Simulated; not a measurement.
## Band gap of InGaP2 (zincblende [001] superlattice) (Pmm2) from density functionals to GW

Aim: the gap of InGaP2 (zincblende [001] superlattice) (Pmm2) at several levels of theory on one structure, with the time that each takes.

Program: an electronic-structure code. Level of theory: density functionals, hybrids and G0W0, plane waves, PAW. Results are calculated unless marked as measured.

The structure was built from a prototype and need not be the compound's stable phase.

## Step 1: The starting structure

It takes space group P-4m2 (No. 115, tetragonal). The conventional cell has a = 3.992 Å, b = 3.992 Å, c = 5.684 Å, α = 90.00°, β = 90.00°, γ = 90.00°. Nearest to Ga lie 4 P at 2.38 Å. P has 2 Ga at 2.38 Å and 2 In at 2.52 Å nearest. Nearest to In lie 4 P at 2.52 Å. It derives from GaP. Farther neighbours are not listed. That group holds within 0.01 Å; judged at 0.001 Å it is Pmm2 (No. 25).

Structure file:

```cif
data_structure
_symmetry_space_group_name_H-M 'P 1'
_symmetry_Int_Tables_number 1
_cell_length_a 3.9935
_cell_length_b 3.9913
_cell_length_c 5.6840
_cell_angle_alpha 90.000
_cell_angle_beta 90.000
_cell_angle_gamma 90.000
_cell_volume 90.60
loop_
_atom_site_label
_atom_site_type_symbol
_atom_site_fract_x
_atom_site_fract_y
_atom_site_fract_z
_atom_site_occupancy
Ga1 Ga 0.00000 0.00000 0.11608 1
P2 P 0.50000 0.00000 0.34461 1
In3 In 0.50000 0.50000 0.61601 1
P4 P 0.00000 0.50000 0.88706 1
```

The structure was relaxed with PBEsol. The runs that relaxed it are not among those shown.

The logs state that the PAW files were generated under PBE.

## Step 2: PBEsol on the 6×6×4 mesh

Levels along a band path and on the mesh show where this functional puts the band edges.

This step: DFT, PBEsol, plane waves, PAW; PAW set soft_1.

Input file input.yaml:

```yaml
crystal:
  lattice:
    - [3.9934977685, 0.0, 0.0]
    - [0.0, 3.9912654442, 0.0]
    - [0.0, 0.0, 5.684030247]
  atoms:
    - { symbol: Ga, position: [0.0, 0.0, 0.1160816638] }
    - { symbol: P, position: [0.5, 0.0, 0.3446070586] }
    - { symbol: In, position: [0.5, 0.5, 0.6160108599] }
    - { symbol: P, position: [0.0, 0.5, 0.8870576487] }
kpoints:
  mp_grid: { grid: [6, 6, 4] }
  band_path:
    path:
      - [[0.0, 0.0, 0.0], [0.5, 0.0, 0.0], [0.5, 0.5, 0.0], [0.0, 0.5, 0.0], [0.0, 0.0, 0.0], [0.0, 0.0, 0.5], [0.5, 0.0, 0.5], [0.5, 0.5, 0.5], [0.0, 0.5, 0.5], [0.0, 0.0, 0.5]]
      - [[0.5, 0.0, 0.0], [0.5, 0.0, 0.5]]
      - [[0.0, 0.5, 0.0], [0.0, 0.5, 0.5]]
      - [[0.5, 0.5, 0.0], [0.5, 0.5, 0.5]]
    npoints: 10
hamiltonian:
  xc: pbesol
  pseudopotentials: { kind: paw, paw: { folder: soft_1 }, xc_functional: pbe }
scf:
  occupations: { method: fermi_dirac, width: 0.02 }
  n_extra_bands: 5
output:
  eigenvalues: true
  write_density: true
  write_potential: true
  elf: true
  volumetric_format: npy
```

Launch:

```bash
dft run input.yaml --threads 4 --pin off --max-ram 17510MiB --backend cpu --events-out ev --progress --plain --runs-dir out
```

Numbers of over 12 decimals in the logs are rounded to 6 here.

Log:

```text
scf.n_extra_bands = 5 over 18 filled bands (N_el = 36.0): the run solves 23 bands
Engine: dft, aarch64-unknown-linux-gnu
Pseudopotentials: kind: paw
Pseudopotential: Ga, paw, valence charge 13, recommended cutoff 420 eV (normal), soft_1/Ga.paw
Pseudopotential: P, paw, valence charge 5, recommended cutoff 420 eV (normal), soft_1/P.paw
Pseudopotential: In, paw, valence charge 13, recommended cutoff 420 eV (normal), soft_1/In.paw
Functional definition: PBEsol
  exchange = pbesol_x
  correlation = pbesol_c
Crystal: 4 atoms, lattice volume = 90.598 Å³
Basis set: ecut = 420 eV, 1787 PW (Γ)
Bands: 23, of which v1, the nominal top of the filled ones, is band 18 counted from 1 (17 counted from 0)
Symmetry: 4 space group operations
Space group: Pmm2 (ITA 25), of the structure as read, at distance tolerance 4.5e-5 Å
k-points: 48 of 144 (time reversal used)
Non-local potential: Ga, projectors of the file, l = 0: 2, l = 1: 2, l = 2: 3, l = 3: 1
Non-local potential: P, projectors of the file, l = 0: 2, l = 1: 2, l = 2: 1
Non-local potential: In, projectors of the file, l = 0: 2, l = 1: 2, l = 2: 2, l = 3: 1
PAW form: soft (Blöchl's): semilocal exchange-correlation on the pseudo side does not see the compensation charge
PAW frozen core: Ga, regenerated for the run's functional, and the local potential with it (the file was generated under x = pbe(κ = 0.804, μ = 0.219515), c = pbe(β = 0.066725))
PAW frozen core: P, regenerated for the run's functional, and the local potential with it (the file was generated under x = pbe(κ = 0.804, μ = 0.219515), c = pbe(β = 0.066725))
PAW frozen core: In, regenerated for the run's functional, and the local potential with it (the file was generated under x = pbe(κ = 0.804, μ = 0.219515), c = pbe(β = 0.066725))
PAW one-centre angular grid: Ga, 590 points (default); XC on 64 Gauss nodes
PAW one-centre angular grid: P, 110 points (default); XC on 64 Gauss nodes
PAW one-centre angular grid: In, 590 points (default); XC on 64 Gauss nodes
Initial density: superposition of atomic densities (chi_scale 0.1, normalization cell, long waves kept (reshape's long-wave potential 0.01 eV rms))
Initial wavefunctions: pseudopotential atomic-orbital guess
Functional: x = pbesol(κ = 0.804, μ = 0.123457), c = pbesol(β = 0.046)
SCF iter   1: F=—  HF=-10750.252101 eV  |F-HF|=—  |Δ(HF+E_count)|=         —  Δρ=3.83e-2  dr2=1.37e0  ethr=3.10e-3  ⟨swp⟩=7.6  Hψ=6271  notcnv=0
preconditioner: auto → Resta (q_TF=auto, 2.339 Å⁻¹)  ε∞=3.9  [insulator: Δε(μ)=1.150 eV  Ē_g=13.701 eV  σ=0.020 eV  W_gap=1.00  n_scr=20 (ndim 8)  ℏωp=23.4 eV  f_vac=0.000  D(μ)=0.00/eV (n_scr^D=0)  ε∞_Penn≈3.9]
SCF iter   2: F=—  HF=-10749.943919 eV  |F-HF|=—  |Δ(HF+E_count)|=   3.08e-1  Δρ=2.14e-2  dr2=3.33e-1  ethr=3.10e-3  ⟨swp⟩=2.8  Hψ=1927  notcnv=0  defer=48
SCF iter   3: F=—  HF=-10749.891110 eV  |F-HF|=—  |Δ(HF+E_count)|=   5.28e-2  Δρ=4.51e-3  dr2=2.02e-2  ethr=9.24e-4  ⟨swp⟩=2.0  Hψ=2104  notcnv=0  defer=48
SCF iter   4: F=—  HF=-10749.882568 eV  |F-HF|=—  |Δ(HF+E_count)|=   8.54e-3  Δρ=2.12e-3  dr2=4.63e-3  ethr=5.60e-5  ⟨swp⟩=3.0  Hψ=2267  notcnv=0  defer=48
SCF iter   5: F=—  HF=-10749.881677 eV  |F-HF|=—  |Δ(HF+E_count)|=   8.90e-4  Δρ=7.29e-4  dr2=6.14e-4  ethr=1.29e-5  ⟨swp⟩=2.0  Hψ=2110  notcnv=0  defer=48
SCF iter   6: F=—  HF=-10749.882210 eV  |F-HF|=—  |Δ(HF+E_count)|=   5.33e-4  Δρ=2.18e-4  dr2=3.90e-5  ethr=1.71e-6  ⟨swp⟩=3.0  Hψ=2012  notcnv=0  defer=48
SCF iter   7: F=—  HF=-10749.882236 eV  |F-HF|=—  |Δ(HF+E_count)|=   2.56e-5  Δρ=3.35e-5  dr2=7.05e-7  ethr=1.08e-7  ⟨swp⟩=2.0  Hψ=1727  notcnv=0  defer=48
SCF iter   8: F=-10749.882238 eV  HF=-10749.882238 eV  |F-HF|=9.28e-8  |Δ(HF+E_count)|=   1.80e-6  Δρ=9.52e-6  dr2=5.22e-8  ethr=2.78e-10  ⟨swp⟩=10.3  Hψ=4764  notcnv=0
SCF 1 converged in 8 iterations: F = -10749.882238 eV  dr2 = 5.22e-8
[...]
NSCF: frozen V_eff on 124 k-points
SCF converged after 8 iterations
Free energy (F): -10749.882238 eV
Harris-Foulkes:  -10749.882238 eV  (|F-HF|=9.28e-8)
Internal energy: -10749.882238 eV  (E = F + TS)
E sigma→0 (E₀):  -10749.882238 eV
Fermi energy:    7.498905 eV
--- Per-component energies (eV) ---
  E_band       = -112.879760
  E_kinetic    = 468.304904
  E_local      = -3023.282827  (includes V_loc(G=0)·N_el)
  E_nonlocal   = 301.823827
  E_hartree    = 1554.713356
  E_xc         = -348.452177
  E_vxc        = -267.393111  (∫ρ·V_xc dr)
  E_paw        = -7177.739080  (= ΣΔE_a)
  E_vpaw       = -701.754541  (= ΣTr[D̂ρ^β])
  E_aug_tail   = -0.000066  (compensation charges beyond the density's cutoff)
  E_ewald      = -2526.441250
  E_core_change = 1.191075  (= ΣΔE_core)
  E_smearing   = -0.000000  (= −TS)
  E_closure    = 0.000000  (closes the sum)
  Σ components = -10749.882238   (vs F -10749.882238, Δ=0.00e0)
--- Band table (eV; the first three rows and the last of 48) ---
  k-point 0: bands = [... 14 lower, 4.4178, 6.8470, 7.0385, 7.0456, 7.9414, 8.6627, 9.0116, 10.9385, ... 1 higher]
  k-point 1: bands = [... 14 lower, 4.6478, 5.3480, 6.4774, 6.4846, 8.6659, 8.9893, 9.8424, 10.4301, ... 1 higher]
  k-point 2: bands = [... 14 lower, 5.0596, 5.0688, 5.7970, 5.8036, 9.0592, 9.0971, 10.2459, 10.6918, ... 1 higher]
  k-point 47: bands = [... 14 lower, 3.6291, 3.7530, 3.7895, 3.7898, 11.3834, 11.3843, 11.4667, 11.5882, ... 1 higher]
```

Elapsed: 11 s, on 4 threads of Arm Neoverse N1, shared host; peak memory 0.44 GiB; 39 s of CPU time.

This step gave:

* filled bands: 18
* gap: 0.8958 eV
* valence top at: Γ
* conduction bottom at: Γ
* least direct gap: 0.8958 eV

Over mesh and path the gap is 0.896 eV, direct, at k = Γ.

## Step 3: PBEsol+SOC on the 6×6×4 mesh

This run has two-component orbitals with spin-orbit coupling.

This step: DFT, PBEsol with spin-orbit coupling, plane waves, PAW; PAW set soft_1.

Input file input.yaml:

```yaml
crystal:
  lattice:
    - [3.9934977685, 0.0, 0.0]
    - [0.0, 3.9912654442, 0.0]
    - [0.0, 0.0, 5.684030247]
  atoms:
    - { symbol: Ga, position: [0.0, 0.0, 0.1160816638] }
    - { symbol: P, position: [0.5, 0.0, 0.3446070586] }
    - { symbol: In, position: [0.5, 0.5, 0.6160108599] }
    - { symbol: P, position: [0.0, 0.5, 0.8870576487] }
kpoints:
  mp_grid: { grid: [6, 6, 4] }
  band_path:
    path:
      - [0.0, 0.0, 0.0]
      - [0.5, 0.0, 0.0]
      - [0.5, 0.5, 0.0]
      - [0.0, 0.5, 0.0]
      - [0.0, 0.0, 0.5]
      - [0.5, 0.0, 0.5]
      - [0.5, 0.5, 0.5]
      - [0.0, 0.5, 0.5]
    npoints: 1
hamiltonian:
  xc: pbesol
  pseudopotentials: { kind: paw_fr, paw: { folder: soft_1 }, xc_functional: pbe }
scf:
  occupations: { method: fermi_dirac, width: 0.02 }
  n_extra_bands: 10
magnetization:
  noncollinear: true
  spin_orbit: true
output:
  eigenvalues: true
```

Log:

```text
[...]
non-collinear run that drives no moment, with spin-orbit: no starting moment large enough to seed its density (crystal.atoms[].spin), no starting occupations that ask for one, no magnetisation constraint and no magnetic field, so the semilocal B_xc is pinned to zero
Crystal: 4 atoms, lattice volume = 90.598 Å³
Basis set: ecut = 420 eV, 1787 PW (Γ)
Bands: 46, of which v1, the nominal top of the filled ones, is band 36 counted from 1 (35 counted from 0)
Symmetry: 4 space group operations + 4 with time reversal
[...]
k-points: 48 of 144 (time reversal used)
Projection manifold: j_resolved (fully-relativistic pseudo-atomic orbitals)
[...]
SCF iter   1: F=—  HF=-10752.207941 eV  |F-HF|=—  |Δ(HF+E_count)|=         —  Δρ=3.84e-2  dr2=1.37e0  dr2_m=0.00e0 (ungated)  ethr=3.10e-3  |M|=0.00e0 ∫|m|=0.00e0 μB  |m|>n=0.0e0 m-floor=0.0e0 τ_xc=0.0e0  β_m=0.30  ⟨swp⟩=7.9  Hψ=11911  notcnv=0
[...]
SCF converged after 8 iterations
Magnetization: |M| = 0.0000 μB,  M = (+0.0000, +0.0000, +0.0000) μB
Absolute magnetization: 0.0000 μB (∫|m|)
  site 0: m = (+0.0000, +0.0000, +0.0000) μB, |m| = 0.0000 μB  (R = 0.98 Å)
  site 1: m = (+0.0000, +0.0000, +0.0000) μB, |m| = 0.0000 μB  (R = 0.98 Å)
  site 2: m = (+0.0000, +0.0000, +0.0000) μB, |m| = 0.0000 μB  (R = 1.04 Å)
  site 3: m = (+0.0000, +0.0000, +0.0000) μB, |m| = 0.0000 μB  (R = 0.98 Å)
Free energy (F): -10751.842494 eV
[...]
Internal energy: -10751.842494 eV  (E = F + TS)
E sigma→0 (E₀):  -10751.842494 eV
Fermi energy:    7.507663 eV
[...]
--- Band table (eV; the first three rows and the last of 48) ---
  k-point 0: bands = [... 32 lower, 7.0206, 7.0206, 7.0723, 7.0723, 7.9414, 7.9414, 8.6629, 8.6629, ... 6 higher]
  k-point 1: bands = [... 32 lower, 6.4466, 6.4466, 6.5087, 6.5087, 8.6654, 8.6654, 8.9882, 8.9882, ... 6 higher]
  k-point 2: bands = [... 32 lower, 5.7532, 5.7532, 5.8371, 5.8371, 9.0568, 9.0568, 9.0958, 9.0958, ... 6 higher]
  k-point 47: bands = [... 32 lower, 3.7638, 3.7638, 3.8354, 3.8354, 11.3820, 11.3820, 11.3830, 11.3830, ... 6 higher]
```

The job ended after 36 s (4 threads; peak memory 0.85 GiB).

This step gave:

* gap: 0.8691 eV
* valence top at: Γ
* conduction bottom at: Γ
* least direct gap: 0.8691 eV

Over mesh and listed points the gap is 0.869 eV, direct, at k = Γ. PBEsol+SOC against PBEsol: 0.869 − 0.896 = −0.027 eV, with the same mesh, set of files (read in its fully relativistic form for the spin-orbit run) and cutoff, and both edges at the same k points. The spin-orbit run sees mesh and listed points alone, so its gap is an upper bound: the coupling can move an edge off these points, the more so as this crystal has no centre of inversion, and the change over the zone, its sign included where it is small, is not known.

## Step 4: HSE06 on the 4×4×4 mesh

HSE06 mixes in a quarter of exact exchange at short range.

This step: DFT, HSE06, plane waves, PAW; PAW set soft_1.

input.yaml, the sections that differ from step 3:

```yaml
kpoints:
  mp_grid: { grid: [4, 4, 4] }
  band_path:
    path:
      - [0.0, 0.0, 0.0]
      - [0.5, 0.0, 0.0]
      - [0.5, 0.5, 0.0]
      - [0.0, 0.5, 0.0]
      - [0.0, 0.0, 0.5]
      - [0.5, 0.0, 0.5]
      - [0.5, 0.5, 0.5]
      - [0.0, 0.5, 0.5]
    npoints: 1
hamiltonian:
  xc: hse06
  pseudopotentials: { kind: paw, paw: { folder: soft_1 } }
scf:
  occupations: { method: fixed }
  n_extra_bands: 5
# crystal, output: as in step 3
# magnetization: removed
```

Log:

```text
[...]
davidson cushion auto → on  (no smearing: the cushion is to keep the highest requested band from converging to the state above it; pin scf.eigensolver.cushion to override)
Crystal: 4 atoms, lattice volume = 90.598 Å³
Basis set: ecut = 420 eV, 1787 PW (Γ)
Bands: 23, of which v1, the nominal top of the filled ones, is band 18 counted from 1 (17 counted from 0)
Symmetry: 4 space group operations
[...]
k-points: 27 of 64 (time reversal used)
[...]
Fermi energy:    6.719304 eV
[...]
--- Band table (eV; the first three rows and the last of 27) ---
  k-point 0: bands = [... 14 lower, 3.8795, 6.5577, 6.7117, 6.7193, 8.5632, 9.0827, 9.5567, 11.5351, ... 1 higher]
  k-point 1: bands = [... 14 lower, 4.1340, 5.0614, 6.1239, 6.1315, 9.1359, 9.5517, 10.4234, 11.0100, ... 1 higher]
  k-point 2: bands = [... 14 lower, 4.5923, 4.6019, 5.3860, 5.3930, 9.6067, 9.6182, 10.8334, 11.3532, ... 1 higher]
  k-point 26: bands = [... 14 lower, 3.0496, 3.1927, 3.2684, 3.2688, 11.9386, 11.9396, 12.2394, 12.3680, ... 1 higher]
[key lines of the parts left out:]
Free energy (F): -10899.016702 eV
```

Elapsed: 81 s, on 4 threads; peak memory 2.3 GiB.

Numbers from this step:

| Item | Value |
| --- | --- |
| gap | 1.844 eV |
| valence top at | Γ |
| conduction bottom at | Γ |
| least direct gap | 1.844 eV |
| exact-exchange fraction | 0.25 |

Over mesh and listed points the gap is 1.844 eV, direct, at k = Γ. HSE06 against PBEsol: 1.844 − 0.896 = +0.948 eV. The runs also differ in mesh (6×6×4 and 4×4×4), so how much of this comes from the functional alone is not known.

## Step 5: G0W0@PBEsol, 4×4×4 mesh, 175 empty bands, screening to 90 eV, PAW set soft_1 files

G0W0 replaces the xc potential by a self-energy built once from the orbitals of the start. Levels are corrected in the window of bands that the input names, at points of the mesh.

This step: G0W0 on PBEsol, plane waves, PAW; PAW set soft_1.

Input file input.yaml:

```yaml
crystal:
  lattice:
    - [3.9934977685, 0.0, 0.0]
    - [0.0, 3.9912654442, 0.0]
    - [0.0, 0.0, 5.684030247]
  atoms:
    - { symbol: Ga, position: [0.0, 0.0, 0.1160816638] }
    - { symbol: P, position: [0.5, 0.0, 0.3446070586] }
    - { symbol: In, position: [0.5, 0.5, 0.6160108599] }
    - { symbol: P, position: [0.0, 0.5, 0.8870576487] }
kpoints:
  mp_grid: { grid: [4, 4, 4] }
hamiltonian:
  xc: pbesol
  pseudopotentials: { kind: paw, paw: { folder: soft_1 }, xc_functional: pbe }
scf:
  occupations: { method: fixed }
gw:
  n_empty_bands: 175
  ecut_chi: 90.0
  qp_bands: [v2, c2]
  qp_kpoints: band_edges
  screening: { model: contour_deformation }
```

Log:

```text
[...]
Crystal: 4 atoms, lattice volume = 90.598 Å³
Basis set: ecut = 420 eV, 1787 PW (Γ)
Bands: 22, of which v1, the nominal top of the filled ones, is band 18 counted from 1 (17 counted from 0)
Symmetry: 4 space group operations
[...]
k-points: 27 of 64 (time reversal used)
[...]
3    20      9.8077    -9.0157    -4.1469   -13.5042  0.7589    10.1534    10.1493  root
[...]
24    17      4.4781   -15.6557     2.1925   -13.0568  0.7253     4.0647     4.0717  root
    24    18      4.6774   -15.6622     2.1717   -13.0869  0.7259     4.2667     4.2738  root
    24    19      8.5630    -6.7761    -3.6735   -10.5657  0.7785     8.6794     8.6791  root
    24    20      8.5640    -6.7757    -3.6737   -10.5656  0.7785     8.6805     8.6801  root
[key lines of the parts left out:]
SCF converged after 8 iterations
Free energy (F): -10749.802777 eV
Fermi energy:    7.061292 eV
```

Elapsed: 2.4 min, on 4 threads; peak memory 0.91 GiB; 9 min of CPU time.

Numbers from this step:

* bands summed: 193
* RPA ε∞ on this mesh (eigenvalues): 15.61, 20.61, 20.74
* plane waves in the screening matrix: 181
* G0W0 gap over the corrected points: 1.613 eV
* k of the valence top: 0, 0, 0
* k of the conduction bottom: 0, 0, 0
* starting gap on the mesh: 0.8897 eV
* Z at the valence top: 0.7481
* Z at the conduction bottom: 0.7652
* least direct G0W0 gap over the corrected points: 1.613 eV

Over 10 of 27 irreducible mesh points the G0W0 gap is 1.613 eV, direct, at k = Γ. The PBEsol gap of this run on the mesh is 0.890 eV. The two states that bound the G0W0 gap lie that far apart at the start, so the correction of the gap is 1.613 − 0.890 = +0.723 eV.

## Step 6: All levels together

Each gap is the least one over the points named; times are wall times on shared hosts, not benchmarks. A G0W0 time includes the run's own self-consistent start. Runs with listed points see these and the mesh alone, so an edge that moves elsewhere is missed. Rows marked * are further runs, not shown as steps, whose inputs differ from the G0W0 step on the same start in the columns given; solver thresholds can differ too.

```tsv
level	mesh	files, cutoff	bands summed, screening	points	gap (eV)	valence top	conduction bottom	least direct gap (eV)	time
PBEsol	6×6×4	soft_1 PAW, 420 eV	-	mesh and path	0.896	Γ	Γ	0.896	11 s
PBEsol+SOC	6×6×4	soft_1 PAW, 420 eV	-	mesh and listed points	0.869	Γ	Γ	0.869	36 s
HSE06	4×4×4	soft_1 PAW, 420 eV	-	mesh and listed points	1.844	Γ	Γ	1.844	81 s
G0W0@PBEsol*	4×4×4	soft_1 PAW, 420 eV	62, 36 eV	14 of 27 irreducible mesh points	1.646	Γ	Γ	1.646	42 s
G0W0@PBEsol	4×4×4	soft_1 PAW, 420 eV	193, 90 eV	10 of 27 irreducible mesh points	1.613	Γ	Γ	1.613	2.4 min
```

## Step 7: Results

```
PBEsol, over mesh and path                                            : 0.896 eV
PBEsol+SOC, over mesh and listed points                               : 0.869 eV
HSE06, over mesh and listed points                                    : 1.844 eV
G0W0@PBEsol (193 bands, 4×4×4), over 10 of 27 irreducible mesh points : 1.613 eV
known limits                                                          : finite bands, screening cutoff and k mesh; no spin-orbit coupling in G0W0; d shells not analysed; screening cutoff under 40 eV in some runs
```

In words: The rows run from 0.869 eV (PBEsol+SOC) to 1.844 eV (HSE06). They differ in mesh, bands and screening cutoff of G0W0 and the points over which the gap was sought as well as in level, so only pairs that share these are like for like. PBEsol+SOC against PBEsol: 0.869 − 0.896 = −0.027 eV, with the same mesh, set of files (read in its fully relativistic form for the spin-orbit run) and cutoff, and both edges at the same k points. The spin-orbit run sees mesh and listed points alone, so its gap is an upper bound: the coupling can move an edge off these points, the more so as this crystal has no centre of inversion, and the change over the zone, its sign included where it is small, is not known. G0W0@PBEsol (193 bands, 4×4×4) moves the gap of its own start on the mesh by 1.613 − 0.890 = +0.723 eV, between the same two levels. Both edges that PBEsol shows over mesh and path lie at k points where levels were corrected. Levels at other points were not corrected, so a lower G0W0 gap elsewhere in the zone is not ruled out. What spin-orbit coupling does to the G0W0 levels was not computed, so no sum with the G0W0 gap is formed. For G0W0@PBEsol: from 62 bands and 36 eV to 193 bands and 90 eV the gap moves by 1.613 − 1.646 = −0.033 eV; bands and screening cutoff rise together, so their parts are not told apart. Two runs can't test a law of convergence, so the limit is not known. The G0W0 runs are scalar-relativistic. One-shot GW is known to converge slowly in bands for compounds with shallow d shells. The cell holds Ga and In; the filling of the d shell and its place against the gap were not analysed here. No pair of G0W0 runs that differ in the mesh alone is shown (4×4×4 is a supercell whose nearest images lie 16 Å apart), so the error from the mesh is not known here. G0W0 is shown with one set of atomic data (soft_1 PAW), so the error from the files is not known here. A screening cutoff under 40 eV is crude: G0W0@PBEsol with 62 bands at 36 eV.

[Paths, hosts, dates, memory and timing lines, banners, echoed tables and standing remarks are left out of the program output.]

[Logs are printed without paths, hosts, clocks, repeated set-up lines and the standing remarks that a program may print on its own settings, such as how far it seeks lower states.]

[Runs of the session that timed out or met a known fault of the program may be left out.]

[Cells called generated may have been cut or substituted from an entry of the Crystallography Open Database or the Materials Project.]

[Hosts, paths, dates, database ids (printed as entryN), source tags and the programs' standing remarks are cut or masked in the printed files.]

[Where an RPA ε∞ is given, it is that of the G0W0 mesh and is not shown converged in it. Names of k-points follow the symmetry that the program found, which can be lower than the space group named. Band edges on a path are those of the sampled points; other points can move an edge, and change direct to indirect where valleys lie close.]

[Hybrid gaps are those of their k-mesh and are not shown converged in it.]
